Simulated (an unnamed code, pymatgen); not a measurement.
## What cell gives these lines?

The list is the powder pattern of one crystalline phase, taken with Cu Kα (mean) X-rays, λ = 1.54184 Å. It contains Sn, Zn and S.

Calculated pattern (pymatgen): kinematic powder X-ray diffraction, neutral independent atoms without anomalous dispersion, Lorentz-polarisation factor of an unpolarised beam without monochromator, isotropic B of 1.04 Å² (Sn), 0.9 Å² (Zn) and 1.22 Å² (S). The library's third form-factor coefficient of Sn was corrected from 2.118 to 2.78. Listed are all lines between 5° and 45°.

2θ in degrees (relative intensity): 14.805 (82), 17.105 (1.2), 24.296 (0.5), 24.353 (0.5), 28.558 (14), 28.619 (31), 29.865 (16), 29.912 (16), 34.606 (50), 34.669 (100), 37.846 (6.9), 37.874 (13), 38.902 (0.6), 42.734 (0.2), 42.769 (0.2)

Find the lattice, the cell and the symmetry.

The lines index on orthorhombic axes, where 1/d² = h²/a² + k²/b² + l²/c². Least squares over the listed lines gives 1/a² = 0.018628, 1/b² = 0.009303 and 1/c² = 0.074857 Å⁻².

```
2θ (°)  1/d² obs  hkl  1/d² calc
14.805   0.02793  110    0.02793
17.105   0.03721  020    0.03721
24.296   0.07451  200    0.07451
24.353   0.07486  001    0.07486
28.558   0.10236  130    0.10235
28.619   0.10279  111    0.10279
29.865   0.11172  220    0.11172
29.912   0.11207  021    0.11207
34.606   0.14885  040    0.14885
34.669   0.14937  201    0.14937
37.846   0.17696  310    0.17696
37.874   0.17721  131    0.17721
38.902   0.18658  221    0.18658
42.734   0.22336  240    0.22336
42.769   0.22370  041    0.22370
```

Cell: a = 7.3268 Å, b = 10.3679 Å, c = 3.6550 Å; volume 277.6 Å³. The axes may be named in another order, which changes the symbols below.

All indices obey h+k=2n, so the lattice is C-centred (C). The space group sets no further condition on zones or rows. Absences alone leave C222, Cmm2, C2mm, Cm2m and Cmmm; intensities must choose among them.

The lines alone don't give the cell's content. In the model, 2 formula units of Zn2SnS4 fill the cell, 19.8 Å³ a site, density 4.52 g/cm³.

Structure used (Zn₂SnS₄, Cmmm (no. 65)):

```
site  atom       x       y    z
  2a    Sn       0       0    0
  4f    Zn     1/4     1/4  1/2
  4h     S  0.7527       0  1/2
  4i     S     1/2  0.7455    0
```

A made-up structure: cell and coordinates come from a PBE relaxation of a made-up starting structure.

Measured cost of the runs behind these results (Zn2SnS4), all on 4 threads of Arm Neoverse V2, shared host:

| program | run | level | atoms | k-mesh | cutoff | wall time |
| --- | --- | --- | --- | --- | --- | --- |
| pymatgen | X-ray powder pattern | – | – | – | – | 1.1 s |
| unnamed code | cell relaxation | PBE | 7 | 4×4×7 | 420 eV | 14 s |

[Logs are printed without paths, hosts, clocks, repeated set-up lines and the standing remarks that a program may print on its own settings, such as how far it seeks lower states.]

[A formula made up here can match a known compound.]
